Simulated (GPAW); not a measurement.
**Work function of Mo2CO2 MXene monolayer at several levels**

How far do functional and basis move the work function of Mo2CO2 MXene monolayer?

Main program and level: GPAW 26.7.0; GPAW, PAW setups; layer in a repeated cell with vacuum, relaxation of atoms and in-plane cell, in the first sound run; inputs show where later runs differ.

## 1. Starting point

The cell holds 5 atoms: 2 O, 2 Mo and 1 C. Its edges and angles: a = 3.025 Å, b = 3.025 Å, c = 22.519 Å, α = 90.0°, β = 90.0°, γ = 120.0°. Vacuum lies along c.

## 2. Relaxation

Forces are removed first; all later runs use this geometry.

run.py

```python
import json
import numpy as np
from ase import Atoms
from ase.filters import FrechetCellFilter
from ase.optimize import BFGS
from gpaw import GPAW, PW

slab = Atoms(
    ['O', 'Mo', 'C', 'Mo', 'O'],
    positions=[
        [-0.00000, 1.74633, 9.00000],
        [1.51237, 0.87317, 10.06604],
        [0.00000, 0.00000, 11.25952],
        [-0.00000, 1.74633, 12.45300],
        [1.51237, 0.87317, 13.51904]],
    cell=[[3.02474, 0.0, 0.0], [-1.51237, 2.6195, 0.0], [0.0, 0.0, 22.519]],
    pbc=[True, True, True])

slab.calc = GPAW(mode=PW(600), xc='PBE', kpts={'size': (12, 12, 1), 'gamma': True},
                 occupations={'name': 'fermi-dirac', 'width': 0.05}, nbands='160%',
                 convergence={'density': 1e-05}, maxiter=200,
                 symmetry={'tolerance': 1e-3}, txt='slab.txt')
result = {}
# The in-plane cell is free; stress needs a cell that repeats along all three vectors
path = []
opt = BFGS(FrechetCellFilter(slab, mask=[1, 1, 0, 0, 0, 1]), maxstep=0.2)
opt.attach(lambda: path.append((slab.get_potential_energy(), slab.positions.tolist(), slab.get_forces().tolist())))
result['relaxed'] = bool(opt.run(fmax=0.02, steps=45))
result['path'] = path
result['cell'] = slab.cell.tolist()
print('in-plane lattice', slab.cell.cellpar().round(4)[[0, 1, 5]])
energy = slab.get_potential_energy()
fermi = slab.calc.get_fermi_level()
v = slab.calc.get_electrostatic_potential().mean((0, 1)) - fermi
n = slab.calc.get_pseudo_density().mean((0, 1))
L = slab.cell[2, 2]
z = np.arange(len(v)) * L / len(v)
low, high = slab.positions[:, 2].min(), slab.positions[:, 2].max()
below, above = np.interp([low - 6.8, high + 6.8], z, v)
slopes = [np.interp(x, z, np.gradient(v, z)) for x in (low - 6.8, high + 6.8)]
eps = np.array([[slab.calc.get_eigenvalues(k, s) for k in range(len(slab.calc.get_ibz_k_points()))]
                for s in range(slab.calc.get_number_of_spins())]) - fermi
top, bottom = eps[eps < 0].max(), eps[eps > 0].min()
dipole = slab.get_dipole_moment()[2]
print(f'energy {energy:.4f} eV, Fermi level {fermi:.4f} eV, dipole {dipole:.5f} e A')
print(f'potential 6.8 A off the faces, from the Fermi level: lower {below:.4f} eV, upper {above:.4f} eV')
print(f'slope of the potential there: lower {slopes[0]:.5f}, upper {slopes[1]:.5f} eV/A')
print(f'nearest levels on the mesh: {top:.4f} and {bottom:.4f} eV')
print('magnetic moment', round(slab.get_magnetic_moment(), 3))
result.update(energy=energy, fermi=fermi, dipole=dipole, below=below, above=above, slopes=slopes, edges=[top, bottom],
              z=z.tolist(), v=v.tolist(), n=n.tolist(), positions=slab.positions.tolist(),
              forces=slab.get_forces(apply_constraint=False).tolist(), moments=slab.get_magnetic_moments().tolist())
json.dump(result, open('result.json', 'w'))
```

Run with:

```bash
$ OMP_NUM_THREADS=1 OPENBLAS_NUM_THREADS=1 python run.py
```

Log:

```text
Step          Energy          fmax
BFGS:    0      -46.318360        1.431532
BFGS:    1      -46.404141        0.970300
BFGS:    2      -46.462646        0.371143
BFGS:    3      -46.469224        0.268155
BFGS:    4      -46.478853        0.218540
BFGS:    5      -46.502922        0.269956
BFGS:    6      -46.512153        0.163128
BFGS:    7      -46.514370        0.057167
BFGS:    8      -46.513926        0.047810
BFGS:    9      -46.513275        0.024805
BFGS:   10      -46.513137        0.009738
in-plane lattice [  3.072   3.072 120.   ]
energy -46.5055 eV, Fermi level -1.3420 eV, dipole 0.00063 e A
potential 6.8 A off the faces, from the Fermi level: lower 6.3558 eV, upper 6.3531 eV
slope of the potential there: lower 0.00068, upper 0.00051 eV/A
nearest levels on the mesh: -0.1317 and 0.0318 eV
magnetic moment 0.0
```

The job ended after 15 min (1 thread of Arm Neoverse V1, shared host; peak memory 0.42 GiB).

This run has no spin polarisation, although Mo can carry a moment.

This step gave:

| Item | Value |
| --- | --- |
| dipole along the normal | 6.31e-4 e·Å |
| levels nearest the Fermi level on the mesh | -0.1317, 0.03175 eV from the Fermi level |

Table of electrostatic potential energy of an electron (without an applied field's), less the Fermi level, planar mean by z:

| z (Å) | electrostatic potential energy of an electron (without an applied field's), less the Fermi level, planar mean (eV) |
| --- | --- |
| 0 | 6.35 |
| 1 | 6.36 |
| 2 | 6.36 |
| 3 | 6.36 |
| 4 | 6.36 |
| 5 | 6.36 |
| 6 | 6.36 |
| 7 | 6.34 |
| 8 | 5.74 |
| 9 | -10.7 |
| 10 | -24.1 |
| 11 | -12.0 |
| 12 | -17.9 |
| 13 | -10.9 |
| 14 | 1.91 |
| 15 | 6.24 |
| 16 | 6.35 |
| 17 | 6.35 |
| 18 | 6.35 |
| 19 | 6.35 |
| 20 | 6.35 |
| 21 | 6.35 |
| 22 | 6.35 |

The pseudo valence density, planar mean oscillates, so the rows of the table below give means over windows of 1.23 Å about each position, cut where the curve ends. Its maxima inside the range that stand out by 2 % of the span (Å: e/Å³): 9.0: 0.917, 10.2: 1.70, 12.3: 1.70, 13.5: 0.917. Its minima: 9.5: 0.732, 11.3: 0.661, 13.0: 0.732.

Table of pseudo valence density, planar mean by z; means over each step:

| z (Å) | pseudo valence density, planar mean (e/Å³) |
| --- | --- |
| 5.54 | 1.5e-5 |
| 6.77 | 0.00107 |
| 8.00 | 0.109 |
| 9.22 | 0.825 |
| 10.46 | 1.15 |
| 11.69 | 0.880 |
| 12.92 | 1.08 |
| 14.14 | 0.328 |
| 15.38 | 0.00437 |
| 16.61 | 5.5e-5 |

The relaxation lowered the energy of the cell by 0.205 eV (energies extrapolated to zero smearing; the optimiser's log prints free energies). The largest force left on a free atom is 0.0097 eV/Å.

## 3. Plane waves, PBE

With the geometry fixed, the planar mean of the potential gives the vacuum level on each side.

This step: GPAW, PAW setups; slab in vacuum (GPAW 26.7.0).

Edit run.py of step 2 so:

```diff
@@ -3,4 +3,2 @@
 from ase import Atoms
-from ase.filters import FrechetCellFilter
-from ase.optimize import BFGS
 from gpaw import GPAW, PW
@@ -10,23 +8,16 @@
     positions=[
-        [-0.00000, 1.74633, 9.00000],
-        [1.51237, 0.87317, 10.06604],
-        [0.00000, 0.00000, 11.25952],
-        [-0.00000, 1.74633, 12.45300],
-        [1.51237, 0.87317, 13.51904]],
-    cell=[[3.02474, 0.0, 0.0], [-1.51237, 2.6195, 0.0], [0.0, 0.0, 22.519]],
-    pbc=[True, True, True])
+        [-0.00000, 1.77363, 9.00000],
+        [1.53601, 0.88682, 10.12546],
+        [-0.00000, 0.00000, 11.25008],
+        [-0.00000, 1.77363, 12.37470],
+        [1.53601, 0.88682, 13.50016]],
+    cell=[[3.07202, 0.0, 0.0], [-1.53601, 2.66044, 0.0], [0.0, 0.0, 22.5002]],
+    pbc=[True, True, False])
 
-slab.calc = GPAW(mode=PW(600), xc='PBE', kpts={'size': (12, 12, 1), 'gamma': True},
+slab.calc = GPAW(mode=PW(500), xc='PBE', kpts={'size': (12, 12, 1), 'gamma': True},
                  occupations={'name': 'fermi-dirac', 'width': 0.05}, nbands='160%',
                  convergence={'density': 1e-05}, maxiter=200,
+                 poissonsolver={'dipolelayer': 'xy'},
                  symmetry={'tolerance': 1e-3}, txt='slab.txt')
 result = {}
-# The in-plane cell is free; stress needs a cell that repeats along all three vectors
-path = []
-opt = BFGS(FrechetCellFilter(slab, mask=[1, 1, 0, 0, 0, 1]), maxstep=0.2)
-opt.attach(lambda: path.append((slab.get_potential_energy(), slab.positions.tolist(), slab.get_forces().tolist())))
-result['relaxed'] = bool(opt.run(fmax=0.02, steps=45))
-result['path'] = path
-result['cell'] = slab.cell.tolist()
-print('in-plane lattice', slab.cell.cellpar().round(4)[[0, 1, 5]])
 energy = slab.get_potential_energy()
```

Log:

```text
energy -45.8174 eV, Fermi level -1.3326 eV, dipole -0.00054 e A
potential 6.8 A off the faces, from the Fermi level: lower 6.3440 eV, upper 6.3574 eV
slope of the potential there: lower -0.00084, upper 0.00084 eV/A
nearest levels on the mesh: -0.1321 and 0.0319 eV
magnetic moment 0.0
```

Wall time 58 s (1 thread); peak memory 0.25 GiB.

Numbers from this step:

```
dipole along the normal                    : -5.43e-4 e·Å
levels nearest the Fermi level on the mesh : -0.1321, 0.03194 eV from the Fermi level
upper work function                        : 6.357 eV
lower work function                        : 6.344 eV
```

Table of electrostatic potential energy of an electron (without an applied field's), less the Fermi level, planar mean by z:

z (Å), electrostatic potential energy of an electron (without an applied field's), less the Fermi level, planar mean (eV) and a bar from the least value:
```
        0        6.4 ##############################
        1        6.3 ##############################
        2        6.3 ##############################
        3        6.3 ##############################
        4        6.3 ##############################
        5        6.3 ##############################
        6        6.3 ##############################
        7        6.3 ##############################
        8        5.7 #############################
        9      -11.0 #############
       10      -24.3 
       11      -12.2 ############
       12      -18.2 ######
       13      -10.8 #############
       14        2.0 ##########################
       15        6.2 ##############################
       16        6.4 ##############################
       17        6.4 ##############################
       18        6.4 ##############################
       19        6.4 ##############################
       20        6.4 ##############################
       21        6.4 ##############################
       22        6.4 ##############################
```

The pseudo valence density, planar mean oscillates, so the rows of the table below give means over windows of 1.13 Å about each position, cut where the curve ends. Its maxima inside the range that stand out by 2 % of the span (Å: e/Å³): 9.0: 0.928, 10.1: 1.74, 12.4: 1.74, 13.5: 0.928. Its minima: 9.6: 0.753, 11.3: 0.661, 12.9: 0.753.

The pseudo valence density, planar mean by z; means over each step:

| z (Å) | pseudo valence density, planar mean (e/Å³) |
| --- | --- |
| 6.21 | 1.5e-4 |
| 7.34 | 0.00887 |
| 8.47 | 0.402 |
| 9.60 | 1.07 |
| 10.73 | 0.936 |
| 11.86 | 1.02 |
| 12.99 | 1.000 |
| 14.12 | 0.327 |
| 15.25 | 0.00613 |
| 16.38 | 1.1e-4 |

The potential is flat to 8.4e-4 eV/Å where it is read, so the vacuum is wide enough.

## 4. OptPBE vdW: xc = "optPBE-vdW"

The same geometry under optPBE-vdW, to see how far the functional moves the levels against the vacuum (the van der Waals functionals take revPBE setups).

Edit run.py of step 3 so:

```diff
@@ -16,3 +16,3 @@
 
-slab.calc = GPAW(mode=PW(500), xc='PBE', kpts={'size': (12, 12, 1), 'gamma': True},
+slab.calc = GPAW(mode=PW(500), xc='optPBE-vdW', kpts={'size': (12, 12, 1), 'gamma': True},
                  occupations={'name': 'fermi-dirac', 'width': 0.05}, nbands='160%',
```

Log:

```text
energy -78.7601 eV, Fermi level -1.5774 eV, dipole -0.00054 e A
potential 6.8 A off the faces, from the Fermi level: lower 6.6442 eV, upper 6.6576 eV
slope of the potential there: lower -0.00086, upper 0.00086 eV/A
nearest levels on the mesh: -0.1183 and 0.0330 eV
magnetic moment 0.0
```

Run time: 71 s. Hardware: 1 thread; peak memory 0.41 GiB.

Numbers from this step:

```
dipole along the normal                    : -5.41e-4 e·Å
levels nearest the Fermi level on the mesh : -0.1183, 0.03303 eV from the Fermi level
upper work function                        : 6.658 eV
lower work function                        : 6.644 eV
```

Table of electrostatic potential energy of an electron (without an applied field's), less the Fermi level, planar mean by z:

z (Å), electrostatic potential energy of an electron (without an applied field's), less the Fermi level, planar mean (eV) and a bar from the least value:
```
        0        6.7 ##############################
        1        6.6 ##############################
        2        6.6 ##############################
        3        6.6 ##############################
        4        6.6 ##############################
        5        6.6 ##############################
        6        6.6 ##############################
        7        6.6 ##############################
        8        5.9 #############################
        9      -10.9 #############
       10      -24.2 
       11      -12.2 ############
       12      -18.1 ######
       13      -10.7 #############
       14        2.2 ##########################
       15        6.5 ##############################
       16        6.6 ##############################
       17        6.7 ##############################
       18        6.7 ##############################
       19        6.7 ##############################
       20        6.7 ##############################
       21        6.7 ##############################
       22        6.7 ##############################
```

The pseudo valence density, planar mean oscillates, so the rows of the table below give means over windows of 1.13 Å about each position, cut where the curve ends. Its maxima inside the range that stand out by 2 % of the span (Å: e/Å³): 9.0: 0.929, 10.1: 1.74, 12.4: 1.74, 13.5: 0.929. Its minima: 9.6: 0.752, 11.3: 0.661, 12.9: 0.752.

Pseudo valence density, planar mean against z; means over each step:

| z (Å) | pseudo valence density, planar mean (e/Å³) |
| --- | --- |
| 5.08 | 5.3e-6 |
| 6.21 | 1.8e-4 |
| 7.34 | 0.00921 |
| 8.47 | 0.402 |
| 9.60 | 1.06 |
| 10.73 | 0.935 |
| 11.86 | 1.02 |
| 12.99 | 0.999 |
| 14.12 | 0.327 |
| 15.25 | 0.00643 |
| 16.38 | 1.3e-4 |

Force by atom:

| atom | x (eV/Å) | y (eV/Å) | z (eV/Å) | size |
| --- | --- | --- | --- | --- |
| O1 | 0.000 | 0.000 | -0.190 | 0.190 |
| Mo2 | 0.000 | 0.000 | -0.257 | 0.257 |
| C3 | 0.000 | 0.000 | 0.000 | 0.000 |
| Mo4 | 0.000 | 0.000 | 0.257 | 0.257 |
| O5 | 0.000 | 0.000 | 0.190 | 0.190 |

The upper face's work function is 6.658 eV, against 6.357 eV in the first plane-wave PBE run at this geometry.

## 5. Self-consistent run: xc = "RPBE"

The same geometry under RPBE, to see how far the functional moves the levels against the vacuum.

Edit run.py of step 4 so:

```diff
@@ -16,3 +16,3 @@
 
-slab.calc = GPAW(mode=PW(500), xc='optPBE-vdW', kpts={'size': (12, 12, 1), 'gamma': True},
+slab.calc = GPAW(mode=PW(500), xc='RPBE', kpts={'size': (12, 12, 1), 'gamma': True},
                  occupations={'name': 'fermi-dirac', 'width': 0.05}, nbands='160%',
```

Log:

```text
energy -43.4509 eV, Fermi level -1.2099 eV, dipole -0.00054 e A
potential 6.8 A off the faces, from the Fermi level: lower 6.2107 eV, upper 6.2241 eV
slope of the potential there: lower -0.00083, upper 0.00083 eV/A
nearest levels on the mesh: -0.1263 and 0.0315 eV
magnetic moment 0.0
```

It took 60 s on 1 thread; peak memory 0.25 GiB.

Numbers from this step:

```
dipole along the normal                    : -5.43e-4 e·Å
levels nearest the Fermi level on the mesh : -0.1263, 0.03155 eV from the Fermi level
upper work function                        : 6.224 eV
lower work function                        : 6.211 eV
```

Electrostatic potential energy of an electron (without an applied field's), less the Fermi level, planar mean against z:

z (Å), electrostatic potential energy of an electron (without an applied field's), less the Fermi level, planar mean (eV) and a bar from the least value:
```
      0.0        6.2 ##############################
      0.5        6.2 ##############################
      1.0        6.2 ##############################
      1.5        6.2 ##############################
      2.0        6.2 ##############################
      2.5        6.2 ##############################
      3.0        6.2 ##############################
      3.5        6.2 ##############################
      4.0        6.2 ##############################
      4.5        6.2 ##############################
      5.0        6.2 ##############################
      5.5        6.2 ##############################
      6.0        6.2 ##############################
      6.5        6.2 ##############################
      7.0        6.2 ##############################
      7.5        6.1 ##############################
      8.0        5.5 #############################
      8.5        1.9 ##########################
      9.0      -11.1 #############
      9.5      -10.9 #############
     10.0      -24.4 
     10.5      -18.3 ######
     11.0      -12.3 ############
     11.5      -12.3 ############
     12.0      -18.2 ######
     12.5      -24.3 
     13.0      -10.9 #############
     13.5      -11.1 #############
     14.0        1.9 ##########################
     14.5        5.6 #############################
     15.0        6.1 ##############################
     15.5        6.2 ##############################
     16.0        6.2 ##############################
     16.5        6.2 ##############################
     17.0        6.2 ##############################
     17.5        6.2 ##############################
     18.0        6.2 ##############################
     18.5        6.2 ##############################
     19.0        6.2 ##############################
     19.5        6.2 ##############################
     20.0        6.2 ##############################
     20.5        6.2 ##############################
     21.0        6.2 ##############################
     21.5        6.2 ##############################
     22.0        6.2 ##############################
```

The upper face's work function is 6.224 eV, against 6.357 eV in the first plane-wave PBE run at this geometry.

## 6. Self-consistent run: xc = "vdW-DF2"

The same geometry under vdW-DF2, to see how far the functional moves the levels against the vacuum (the van der Waals functionals take revPBE setups).

Edit run.py of step 5 so:

```diff
@@ -16,3 +16,3 @@
 
-slab.calc = GPAW(mode=PW(500), xc='RPBE', kpts={'size': (12, 12, 1), 'gamma': True},
+slab.calc = GPAW(mode=PW(500), xc='vdW-DF2', kpts={'size': (12, 12, 1), 'gamma': True},
                  occupations={'name': 'fermi-dirac', 'width': 0.05}, nbands='160%',
```

Log:

```text
energy -237.7129 eV, Fermi level -1.7437 eV, dipole -0.00054 e A
potential 6.8 A off the faces, from the Fermi level: lower 6.9061 eV, upper 6.9194 eV
slope of the potential there: lower -0.00086, upper 0.00086 eV/A
nearest levels on the mesh: -0.1195 and 0.0369 eV
magnetic moment 0.0
```

Run time: 73 s. Hardware: 1 thread; peak memory 0.41 GiB.

This step gave:

- dipole along the normal: -5.40e-4 e·Å
- levels nearest the Fermi level on the mesh: -0.1195, 0.03690 eV from the Fermi level
- upper work function: 6.919 eV
- lower work function: 6.906 eV

Electrostatic potential energy of an electron (without an applied field's), less the Fermi level, planar mean against z:

z (Å), electrostatic potential energy of an electron (without an applied field's), less the Fermi level, planar mean (eV) and a bar from the least value:
```
        0        6.9 ##############################
        1        6.9 ##############################
        2        6.9 ##############################
        3        6.9 ##############################
        4        6.9 ##############################
        5        6.9 ##############################
        6        6.9 ##############################
        7        6.9 ##############################
        8        6.2 #############################
        9      -10.8 #############
       10      -24.5 
       11      -12.3 ############
       12      -18.3 ######
       13      -10.9 #############
       14        2.4 ##########################
       15        6.8 ##############################
       16        6.9 ##############################
       17        6.9 ##############################
       18        6.9 ##############################
       19        6.9 ##############################
       20        6.9 ##############################
       21        6.9 ##############################
       22        6.9 ##############################
```

The upper face's work function is 6.919 eV, against 6.357 eV in the first plane-wave PBE run at this geometry.

[end of part 1 of 2]

[Logs are printed without paths, hosts, clocks, repeated set-up lines and the standing remarks that a program may print on its own settings, such as how far it seeks lower states.]

[Hosts, paths, dates, database ids (printed as entryN), source tags and the programs' standing remarks are cut or masked in the printed files.]
